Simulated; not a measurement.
## BaC2 (R-3m): phonons and vibrational spectra

Aim: the vibrations of BaC2 (R-3m), their spectra, and whether the structure is stable.

Calculated with an electronic-structure code; DFT PBEsol, scalar-relativistic, plane waves, PAW.

## Step 1: The structure

The structure is trigonal, space group R-3m (No. 166). The conventional cell has a = 5.238 Å, b = 5.238 Å, c = 7.458 Å, α = 90.00°, β = 90.00°, γ = 120.00°. Ba has 14 C at 3.08 to 3.56 Å nearest. Nearest to C lie 4 C at 1.27 to 3.26 Å and 7 Ba at 3.08 to 3.56 Å. Farther neighbours are not listed.

## Step 2: Relaxation

The cell and atoms are relaxed, since residual forces and stress would shift the frequencies.

Contents of input.yaml:

```yaml
crystal:
  lattice:
    - [2.6188173636, 1.5119749099, 2.4859528344]
    - [-2.6188173636, 1.5119749099, 2.4859528344]
    - [0.0, -3.0239498197, 2.4859528344]
  atoms:
    - { symbol: Ba, position: [0.0, 0.0, 0.0] }
    - { symbol: C, position: [0.584937, 0.584937, 0.584937] }
    - { symbol: C, position: [0.415063, 0.415063, 0.415063] }
kpoints:
  mp_grid: { grid: [6, 6, 6] }
hamiltonian:
  xc: pbesol
scf:
  occupations: { method: gaussian, width: 0.02 }
output:
  forces: true
  stress: true
  eigenvalues: true
relax:
  adjacent_minimum: "off"
  f_tol: 0.005
  max_steps: 80
  cell: { stress_tol: 0.05 }
```

On the command line:

```
dft run input.yaml --threads 4 --pin off --max-ram 7168MiB --backend cpu --events-out ev --progress --plain --runs-dir out
```

Numbers of over 12 decimals in the logs are rounded to 6 here.

The log of the run:

```text
Engine: dft, aarch64-unknown-linux-gnu
Pseudopotentials: kind: paw
Pseudopotential: Ba, paw, valence charge 10, recommended cutoff 420 eV (normal), Ba.paw
Pseudopotential: C, paw, valence charge 4, recommended cutoff 420 eV (normal), C.paw
Functional definition: PBEsol
  exchange = pbesol_x
  correlation = pbesol_c
Crystal: 3 atoms, lattice volume = 59.060 Å³
Basis set: ecut = 420 eV, 1161 PW (Γ), exchange–correlation on 54×54×54 points (8 copies of the dense FFT grid, shifted against one another)
Bands: 13, of which v1, the nominal top of the filled ones, is band 9 counted from 1 (8 counted from 0)
Symmetry: 12 space group operations
Space group: R-3m (ITA 166), of the structure as read, at distance tolerance 3.9e-5 Å
k-points: 32 of 216
Non-local potential: Ba, projectors of the file, l = 0: 3, l = 1: 2, l = 2: 2, l = 3: 2
Non-local potential: C, projectors of the file, l = 0: 2, l = 1: 2, l = 2: 1
PAW form: soft (Blöchl's): semilocal exchange-correlation on the pseudo side does not see the compensation charge
PAW frozen core: Ba, regenerated for the run's functional, and the local potential with it (the file was generated under x = pbe(κ = 0.804, μ = 0.219515), c = pbe(β = 0.066725))
PAW frozen core: C, regenerated for the run's functional, and the local potential with it (the file was generated under x = pbe(κ = 0.804, μ = 0.219515), c = pbe(β = 0.066725))
PAW one-centre angular grid: Ba, 194 points (default); XC on 64 Gauss nodes
PAW one-centre angular grid: C, 110 points (default); XC on 64 Gauss nodes
Initial density: superposition of atomic densities (neutral atoms: chi_scale 0, normalization atom), corrected by the library's trained network
Initial wavefunctions: pseudopotential atomic-orbital guess
Functional: x = pbesol(κ = 0.804, μ = 0.123457), c = pbesol(β = 0.046)
SCF iter   1: F=—  HF=-6355.398790 eV  |F-HF|=—  |Δ(HF+E_count)|=         —  Δρ=5.11e-3  dr2=1.48e-2  ethr=1.77e-3  ⟨swp⟩=8.5  Hψ=3429  notcnv=0
preconditioner: auto → none  [insulator: Δε(μ)=1.266 eV  Ē_g=11.504 eV  σ=0.020 eV  W_gap=1.00  n_scr=12 (ndim 8)  ℏωp=19.3 eV  f_vac=0.000  D(μ)=0.00/eV (n_scr^D=0)  ε∞_Penn≈3.8]
SCF iter   2: F=—  HF=-6355.395892 eV  |F-HF|=—  |Δ(HF+E_count)|=   2.90e-3  Δρ=1.66e-3  dr2=1.38e-3  ethr=8.22e-5  ⟨swp⟩=2.2  Hψ=934  notcnv=0
SCF iter   3: F=—  HF=-6355.396261 eV  |F-HF|=—  |Δ(HF+E_count)|=   3.69e-4  Δρ=2.98e-4  dr2=2.63e-5  ethr=7.68e-6  ⟨swp⟩=2.0  Hψ=669  notcnv=0
SCF iter   4: F=—  HF=-6355.396318 eV  |F-HF|=—  |Δ(HF+E_count)|=   5.65e-5  Δρ=8.76e-5  dr2=7.88e-6  ethr=1.46e-7  ⟨swp⟩=2.5  Hψ=726  notcnv=0
iter 5 did not close the SCF: its close was put off for the readings that it lacked (scf_convergence_deferred on its scf_iter line)
SCF iter   5: F=-6355.396316 eV  HF=-6355.396316 eV  |F-HF|=2.26e-8  |Δ(HF+E_count)|=   2.38e-6  Δρ=1.04e-5  dr2=5.15e-8  ethr=4.38e-8  ⟨swp⟩=2.0  Hψ=544  notcnv=0
SCF iter   6: F=-6355.396315 eV  HF=-6355.396316 eV  |F-HF|=3.60e-8  |Δ(HF+E_count)|=   5.11e-9  Δρ=6.51e-6  dr2=4.73e-8  ethr=2.86e-10  ⟨swp⟩=3.2  Hψ=1878  notcnv=0
SCF 1 converged in 6 iterations: F = -6355.396315 eV  dr2 = 4.73e-8
  greatest PAW one-centre occupation: 0.955 electrons in one spin orbital (limit 2), on the Ba atom at site 0 (counted from 0), in its partial waves of l = 0
relax step   1: F+E_penalty+E_count = -6355.39631549 eV  Δ(F+E_penalty+E_count) = +0.000e0 eV  max|allowed force component| = 6.329e-2 eV/Å  Δτ_max = 0.0000 Å  P = -3.184 GPa  Ω = 59.060 Å³  (6 SCF iters, dr2 threshold 1.00e-7 eV, accepted)
Crystal: 3 atoms, lattice volume = 50.907 Å³
Basis set: ecut = 420 eV, 1003 PW (Γ), exchange–correlation on 54×54×54 points (8 copies of the dense FFT grid, shifted against one another)
Initial density: handed on by an earlier stage of this run
Initial wavefunctions: those handed on with the density
iter 1 solved again at ethr=2.27e-4 eV; its pass at ethr=3.10e-3 eV (dr2=4.09e-2 eV) is discarded
SCF iter   1: F=—  HF=-6355.393189 eV  |F-HF|=—  |Δ(HF+E_count)|=         —  Δρ=9.68e-3  dr2=4.13e-2  ethr=2.27e-4  ⟨swp⟩=1.2  Hψ=3625  notcnv=0
preconditioner: auto → none  [insulator: Δε(μ)=1.004 eV  Ē_g=11.804 eV  σ=0.020 eV  W_gap=1.00  n_scr=12 (ndim 8)  ℏωp=20.8 eV  f_vac=0.000  D(μ)=0.00/eV (n_scr^D=0)  ε∞_Penn≈4.1]
SCF iter   2: F=—  HF=-6355.381280 eV  |F-HF|=—  |Δ(HF+E_count)|=   1.19e-2  Δρ=3.33e-3  dr2=3.03e-3  ethr=2.27e-4  ⟨swp⟩=2.6  Hψ=698  notcnv=0
SCF iter   3: F=—  HF=-6355.380781 eV  |F-HF|=—  |Δ(HF+E_count)|=   4.99e-4  Δρ=9.97e-4  dr2=2.26e-4  ethr=1.68e-5  ⟨swp⟩=2.4  Hψ=777  notcnv=0
SCF iter   4: F=—  HF=-6355.380780 eV  |F-HF|=—  |Δ(HF+E_count)|=   4.03e-7  Δρ=1.26e-4  dr2=2.42e-6  ethr=1.26e-6  ⟨swp⟩=2.0  Hψ=680  notcnv=0
iter 5 did not close the SCF: its close was put off for the readings that it lacked (scf_convergence_deferred on its scf_iter line)
SCF iter   5: F=-6355.380782 eV  HF=-6355.380782 eV  |F-HF|=1.98e-8  |Δ(HF+E_count)|=   1.82e-6  Δρ=1.57e-5  dr2=7.14e-8  ethr=1.34e-8  ⟨swp⟩=2.7  Hψ=692  notcnv=0
SCF iter   6: F=-6355.380782 eV  HF=-6355.380782 eV  |F-HF|=2.26e-10  |Δ(HF+E_count)|=   3.48e-8  Δρ=1.21e-6  dr2=4.91e-10  ethr=3.96e-10  ⟨swp⟩=3.3  Hψ=1827  notcnv=0
SCF 2 converged in 6 iterations: F = -6355.380782 eV  dr2 = 4.91e-10
relax step   2: F+E_penalty+E_count = -6355.38078227 eV  Δ(F+E_penalty+E_count) = +1.553e-2 eV  max|allowed force component| = 2.700e-1 eV/Å  Δτ_max = 0.0299 Å  P = +5.019 GPa  Ω = 50.907 Å³  energy of the carried Pulay correction = +9.320e-3 eV  (6 SCF iters, dr2 threshold 3.00e-7 eV, rejected (line search))
Crystal: 3 atoms, lattice volume = 55.530 Å³
Basis set: ecut = 420 eV, 1095 PW (Γ), exchange–correlation on 54×54×54 points (8 copies of the dense FFT grid, shifted against one another)
iter 1 solved again at ethr=1.06e-4 eV; its pass at ethr=3.10e-3 eV (dr2=1.91e-2 eV) is discarded
SCF iter   1: F=—  HF=-6355.448667 eV  |F-HF|=—  |Δ(HF+E_count)|=         —  Δρ=6.25e-3  dr2=1.95e-2  ethr=1.06e-4  ⟨swp⟩=1.1  Hψ=3590  notcnv=0
preconditioner: auto → none  [insulator: Δε(μ)=1.111 eV  Ē_g=11.599 eV  σ=0.020 eV  W_gap=1.00  n_scr=12 (ndim 8)  ℏωp=19.9 eV  f_vac=0.000  D(μ)=0.00/eV (n_scr^D=0)  ε∞_Penn≈4.0]
SCF iter   2: F=—  HF=-6355.443349 eV  |F-HF|=—  |Δ(HF+E_count)|=   5.32e-3  Δρ=2.24e-3  dr2=1.62e-3  ethr=1.06e-4  ⟨swp⟩=2.9  Hψ=711  notcnv=0
SCF iter   3: F=—  HF=-6355.443093 eV  |F-HF|=—  |Δ(HF+E_count)|=   2.57e-4  Δρ=6.37e-4  dr2=1.12e-4  ethr=8.99e-6  ⟨swp⟩=2.5  Hψ=716  notcnv=0
SCF iter   4: F=—  HF=-6355.443096 eV  |F-HF|=—  |Δ(HF+E_count)|=   3.54e-6  Δρ=8.58e-5  dr2=1.31e-6  ethr=6.20e-7  ⟨swp⟩=2.3  Hψ=690  notcnv=0
SCF iter   5: F=—  HF=-6355.443099 eV  |F-HF|=—  |Δ(HF+E_count)|=   2.31e-6  Δρ=9.67e-6  dr2=3.41e-8  ethr=7.28e-9  ⟨swp⟩=2.8  Hψ=716  notcnv=0
SCF iter   6: F=—  HF=-6355.443099 eV  |F-HF|=—  |Δ(HF+E_count)|=   1.72e-8  Δρ=9.79e-7  dr2=3.83e-10  ethr=1.89e-10  ⟨swp⟩=2.5  Hψ=666  notcnv=0
SCF iter   7: F=-6355.443099 eV  HF=-6355.443099 eV  |F-HF|=1.27e-11  |Δ(HF+E_count)|=  2.60e-10  Δρ=1.89e-7  dr2=1.16e-11  ethr=1.00e-12  ⟨swp⟩=7.2  Hψ=2338  notcnv=0
SCF 3 converged in 7 iterations: F = -6355.443099 eV  dr2 = 1.16e-11
relax step   3: F+E_penalty+E_count = -6355.44309854 eV  Δ(F+E_penalty+E_count) = -4.678e-2 eV  max|allowed force component| = 7.271e-2 eV/Å  Δτ_max = 0.0083 Å  P = -0.526 GPa  Ω = 55.530 Å³  energy of the carried Pulay correction = +3.872e-3 eV  (7 SCF iters, accepted)
[...]
relax step   4: F+E_penalty+E_count = -6355.44470678 eV  Δ(F+E_penalty+E_count) = -1.608e-3 eV  max|allowed force component| = 2.370e-2 eV/Å  Δτ_max = 0.0002 Å  P = +0.053 GPa  Ω = 54.947 Å³  energy of the carried Pulay correction = +4.534e-3 eV  (6 SCF iters, dr2 threshold 3.00e-7 eV, accepted)
[...]
relax step   5: F+E_penalty+E_count = -6355.44467155 eV  Δ(F+E_penalty+E_count) = +3.523e-5 eV  max|allowed force component| = 1.446e-3 eV/Å  Δτ_max = 0.0006 Å  P = +0.011 GPa  Ω = 55.006 Å³  energy of the carried Pulay correction = +4.467e-3 eV  (6 SCF iters, dr2 threshold 3.51e-8 eV, accepted)
[...]
relax step   6: F+E_penalty+E_count = -6355.44137040 eV  Δ(F+E_penalty+E_count) = +3.301e-3 eV  max|allowed force component| = 1.518e-3 eV/Å  Δτ_max = 0.0000 Å  P = -0.077 GPa  Ω = 55.006 Å³  stress off target by 9.82e-2 GPa  SCF on the basis re-selected at this cell (its energy is not comparable with the rows above)  (6 SCF iters)
[...]
relax step   7: F+E_penalty+E_count = -6355.44130787 eV  Δ(F+E_penalty+E_count) = +6.252e-5 eV  max|allowed force component| = 1.645e-1 eV/Å  Δτ_max = 0.0007 Å  P = -0.192 GPa  Ω = 54.921 Å³  energy of the carried Pulay correction = +1.018e-4 eV  (6 SCF iters, dr2 threshold 2.41e-8 eV, rejected (line search))
[...]
relax step   8: F+E_penalty+E_count = -6355.44146749 eV  Δ(F+E_penalty+E_count) = -9.709e-5 eV  max|allowed force component| = 2.997e-4 eV/Å  Δτ_max = 0.0000 Å  P = -0.023 GPa  Ω = 54.945 Å³  energy of the carried Pulay correction = +7.235e-5 eV  (6 SCF iters, accepted)
iter 1 solved again at ethr=6.99e-7 eV; its pass at ethr=3.10e-3 eV (dr2=1.26e-4 eV) is discarded
SCF iter   1: F=—  HF=-6355.441403 eV  |F-HF|=—  |Δ(HF+E_count)|=         —  Δρ=3.60e-6  dr2=3.14e-9  ethr=6.99e-7  ⟨swp⟩=2.8  Hψ=4397  notcnv=0
eigensolver tolerance schedule: the retry pair's looser diagonalisation over-reported the residual by 40029.70 of it (diagonalisation noise at an unbounded share of the residual, at the tolerance the schedule requests for it); recorded, not acted on — ethr = c·dr2/N_el stays at c = 1.0e-1
preconditioner: auto → none  [insulator: Δε(μ)=1.183 eV  Ē_g=11.643 eV  σ=0.020 eV  W_gap=1.00  n_scr=12 (ndim 8)  ℏωp=20.0 eV  f_vac=0.000  D(μ)=0.00/eV (n_scr^D=0)  ε∞_Penn≈4.0]
SCF iter   2: F=—  HF=-6355.441405 eV  |F-HF|=—  |Δ(HF+E_count)|=   1.74e-6  Δρ=2.54e-6  dr2=3.62e-9  ethr=1.75e-11  ⟨swp⟩=3.9  Hψ=1061  notcnv=0
SCF iter   3: F=—  HF=-6355.441405 eV  |F-HF|=—  |Δ(HF+E_count)|=  5.58e-10  Δρ=1.50e-6  dr2=8.30e-10  ethr=1.75e-11  ⟨swp⟩=2.2  Hψ=513  notcnv=0
SCF iter   4: F=—  HF=-6355.441405 eV  |F-HF|=—  |Δ(HF+E_count)|=  1.91e-10  Δρ=2.97e-7  dr2=7.53e-11  ethr=4.61e-12  ⟨swp⟩=2.5  Hψ=641  notcnv=0
iter 5 did not close the SCF: its close was put off for the readings that it lacked (scf_convergence_deferred on its scf_iter line)
SCF iter   5: F=-6355.441405 eV  HF=-6355.441405 eV  |F-HF|=1.55e-11  |Δ(HF+E_count)|=  1.46e-11  Δρ=1.15e-7  dr2=1.40e-11  ethr=1.00e-12  ⟨swp⟩=1.0  Hψ=416  notcnv=0
iter 6 did not close the SCF: its close was put off for the readings that it lacked (scf_convergence_deferred on its scf_iter line)
SCF iter   6: F=-6355.441405 eV  HF=-6355.441405 eV  |F-HF|=1.82e-12  |Δ(HF+E_count)|=  5.46e-12  Δρ=5.79e-8  dr2=3.29e-12  ethr=1.00e-12  ⟨swp⟩=1.0  Hψ=416  notcnv=0
iter 7 did not close the SCF: its close was put off for the readings that it lacked (scf_convergence_deferred on its scf_iter line)
SCF iter   7: F=-6355.441405 eV  HF=-6355.441405 eV  |F-HF|=0.00e0  |Δ(HF+E_count)|=  1.82e-12  Δρ=2.40e-8  dr2=5.90e-13  ethr=1.00e-12  ⟨swp⟩=1.0  Hψ=416  notcnv=0
iter 8 did not close the SCF: its close was put off for the readings that it lacked (scf_convergence_deferred on its scf_iter line)
SCF iter   8: F=-6355.441405 eV  HF=-6355.441405 eV  |F-HF|=3.64e-12  |Δ(HF+E_count)|=  1.82e-12  Δρ=7.32e-9  dr2=4.10e-14  ethr=1.00e-12  ⟨swp⟩=1.0  Hψ=416  notcnv=0
SCF iter   9: F=-6355.441405 eV  HF=-6355.441405 eV  |F-HF|=9.09e-13  |Δ(HF+E_count)|=    0.00e0  Δρ=1.34e-9  dr2=1.39e-15  ethr=1.00e-12  ⟨swp⟩=3.6  Hψ=1432  notcnv=0
SCF 9 converged in 9 iterations: F = -6355.441405 eV  dr2 = 1.39e-15
relax step   9: F+E_penalty+E_count = -6355.44140512 eV  Δ(F+E_penalty+E_count) = +6.236e-5 eV  max|allowed force component| = 2.108e-4 eV/Å  Δτ_max = 0.0000 Å  P = -0.024 GPa  Ω = 54.945 Å³  stress off target by 3.41e-2 GPa  SCF on the basis re-selected at this cell (its energy is not comparable with the rows above)  (9 SCF iters)
basis re-selected at this cell: Δ(F+E_penalty+E_count) = +6.236e-5 eV, ΔP = -0.001 GPa vs the last step (what re-selecting the basis moved, of the pressure what is left beyond the Pulay correction that the steps carried, after the strain that the cell walked since its last selection, with what the two solves' SCF thresholds leave and, on support functions, any second-order correction that the steps lacked; it is no m [...]
SCF converged after 9 iterations
Free energy (F): -6355.441405 eV
Harris-Foulkes:  -6355.441405 eV  (|F-HF|=9.09e-13)
Internal energy: -6355.441405 eV  (E = F + TS)
E sigma→0 (E₀):  -6355.441405 eV
Fermi energy:    8.193653 eV
--- Per-component energies (eV) ---
  E_band       = -27.856646
  E_kinetic    = 341.235270
  E_local      = -430.744182  (includes V_loc(G=0)·N_el)
  E_nonlocal   = 114.489059
  E_hartree    = 124.531572
  E_xc         = -261.098754
  E_vxc        = -252.601321  (∫ρ·V_xc dr)
  E_paw        = -5330.227519  (= ΣΔE_a)
  E_vpaw       = -49.298627  (= ΣTr[D̂ρ^β])
  E_aug_tail   = 0.000011  (compensation charges beyond the density's cutoff)
  E_ewald      = -913.820497
  E_core_change = 0.193634  (= ΣΔE_core)
  E_smearing   = -0.000000  (= −TS)
  E_closure    = 0.000000  (closes the sum)
  Σ components = -6355.441405   (vs F -6355.441405, Δ=0.00e0)
--- Forces (eV/Å), atoms counted from 1 ---
  atom   1  Ba     0.00000000     0.00000000    -0.00000000
  atom   2  C      0.00000000    -0.00000000    -0.00021078
  atom   3  C     -0.00000000     0.00000000     0.00021078
  max |Σ_I F_I| component: 1.11e-16 eV/Å
--- Stress (GPa, compression-positive) ---
       -0.034052       0.000000      -0.000000
        0.000000      -0.034052       0.000000
       -0.000000       0.000000      -0.003400
  P = ⅓ Tr σ = -0.0238 GPa (-0.238 kbar)
--- Band table (eV; the first three rows and the last of 32) ---
  k-point 0: bands = [... 5 lower, 5.0976, 5.4352, 6.7461, 6.7461, 8.7852, 8.7852, 12.8624, 12.8624]
  k-point 1: bands = [... 5 lower, 4.4412, 5.6657, 6.5777, 6.7174, 9.0386, 9.7540, 12.6483, 13.1771]
  k-point 2: bands = [... 5 lower, 3.6261, 5.6801, 6.2555, 6.8137, 9.7423, 11.7400, 11.9962, 13.5797]
  k-point 31: bands = [... 5 lower, 2.5169, 4.3306, 4.3306, 7.6024, 14.1993, 14.1993, 15.1437, 15.1437]
--- Relaxed structure (7 steps of the walk, 5 accepted, 2 SCFs on fresh bases) ---
  F+E_penalty+E_count = -6355.44140512 eV   max|allowed force component| = 2.108e-4 eV/Å   (the final SCF, on the basis selected at the relaxed cell)
  cell:  # Å, volume = 54.9448 Å³
    - [2.542483, 1.467903, 2.453691]
    - [-2.542483, 1.467903, 2.453691]
    - [0, -2.935806, 2.453691]
  atoms:
    - { symbol: Ba, position: [0, 0, 0] }
    - { symbol: C, position: [0.585935, 0.585935, 0.585935] }
    - { symbol: C, position: [0.414065, 0.414065, 0.414065] }
```

Run time: 5 s. Hardware: 4 threads of Arm Neoverse V2, shared host; peak memory 0.34 GiB; 17 s of CPU time.

Relaxation path:

| step | energy less that of the first step (eV) | largest force component (eV/Å) | pressure (GPa) | volume (Å³) |
| --- | --- | --- | --- | --- |
| 1 | 0.0000 | 0.0633 | -3.18 | 59.06 |
| 2 | 0.0155 | 0.2700 | 5.02 | 50.91 |
| 3 | -0.0468 | 0.0727 | -0.53 | 55.53 |
| 4 | -0.0484 | 0.0237 | 0.05 | 54.95 |
| 5 | -0.0484 | 0.0014 | 0.01 | 55.01 |
| 6* | -0.0451 | 0.0015 | -0.08 | 55.01 |
| 7 | -0.0450 | 0.1645 | -0.19 | 54.92 |
| 8 | -0.0452 | 0.0003 | -0.02 | 54.94 |
| 9* | -0.0451 | 0.0002 | -0.02 | 54.94 |

Relaxation steps marked * repeat the geometry before them on a plane-wave basis chosen anew for their cell, so energy and pressure can jump there. Relaxation steps 2, 7 were tried and not accepted.

The run keeps the 12 symmetry operations that it works with, so distortions that break them were not tested.

| conventional cell, symmetrised | before | after | change |
| --- | --- | --- | --- |
| a (Å) | 5.238 | 5.085 | -2.9 % |
| b (Å) | 5.238 | 5.085 | -2.9 % |
| c (Å) | 7.458 | 7.361 | -1.3 % |
| volume (Å³/atom) | 19.69 | 18.31 | -7.0 % |

The relaxed structure:

```
Ba C
1.0
     2.54248    1.46790    2.45369
    -2.54248    1.46790    2.45369
     0.00000   -2.93581    2.45369
Ba C
1 2
Direct
  0.00000 0.00000 0.00000
  0.58593 0.58593 0.58593
  0.41407 0.41407 0.41407
```

Numbers from this step:

```yaml
pressure: -0.02383 GPa
gap_on_the_k_mesh: 1.183 eV
volume_per_atom: 18.31 Å³
direct_gap_on_mesh: 2.039 eV
```

In this step the volume went from 19.69 to 18.31 Å³/atom.

## Step 3: Tight relaxation

Phonons need a cell at rest on their own settings, so the relaxation is repeated with tight tolerances on forces and stress on the k mesh and occupations of the first response run.

Contents of input.yaml:

```yaml
crystal:
  lattice:
    - [2.5424829153, 1.4679031956, 2.4536905395]
    - [-2.5424829153, 1.4679031956, 2.4536905395]
    - [0.0, -2.9358063912, 2.4536905396]
  atoms:
    - { symbol: Ba, position: [0.0, 0.0, 0.0] }
    - { symbol: C, position: [0.5859345673, 0.5859345673, 0.5859345673] }
    - { symbol: C, position: [0.4140654327, 0.4140654327, 0.4140654327] }
kpoints:
  mp_grid: { grid: [6, 6, 6] }
hamiltonian:
  xc: pbesol
scf:
  occupations: { method: fixed }
output:
  forces: true
  stress: true
  eigenvalues: true
relax:
  adjacent_minimum: "off"
  f_tol: 0.001
  max_steps: 60
  cell: { stress_tol: 0.01 }
```

The log of the run:

```text
[...]
Crystal: 3 atoms, lattice volume = 54.945 Å³
Basis set: ecut = 420 eV, 1083 PW (Γ), exchange–correlation on 54×54×54 points (8 copies of the dense FFT grid, shifted against one another)
Bands: 13, of which v1, the nominal top of the filled ones, is band 9 counted from 1 (8 counted from 0)
Symmetry: 12 space group operations
[...]
k-points: 32 of 216
[...]
--- Relaxed structure (3 steps of the walk, 3 accepted, 1 SCFs on fresh bases) ---
[...]
cell:  # Å, volume = 54.9171 Å³
    - [2.541667, 1.467432, 2.454029]
    - [-2.541667, 1.467432, 2.454029]
    - [0, -2.934864, 2.454029]
  atoms:
    - { symbol: Ba, position: [0, 0, 0] }
    - { symbol: C, position: [0.585922, 0.585922, 0.585922] }
    - { symbol: C, position: [0.414078, 0.414078, 0.414078] }
[key lines of the parts left out:]
SCF converged after 7 iterations
Free energy (F): -6355.441431 eV
Fermi energy:    7.607916 eV
P = ⅓ Tr σ = -0.0012 GPa (-0.012 kbar)
```

Elapsed: 1.9 s, on 4 threads; peak memory 0.33 GiB; 6.4 s of CPU time.

Little changed from the start: no atom moved by 0.005 Å and no cell edge by 0.1 %.

Numbers from this step:

| Item | Value |
| --- | --- |
| pressure | -0.001171 GPa |
| gap on the k-mesh | 1.182 eV |
| direct gap on mesh | 2.038 eV |

The largest force component left is 0.47 meV/Å and the pressure is -0.001 GPa, within the tolerances set. The cell now holds 18.31 Å³/atom.

(Continued in part 2 of 3.)

[Logs are printed without paths, hosts, clocks, repeated set-up lines and the standing remarks that a program may print on its own settings, such as how far it seeks lower states.]

[Hosts, paths, dates, database ids (printed as entryN), source tags and the programs' standing remarks are cut or masked in the printed files.]
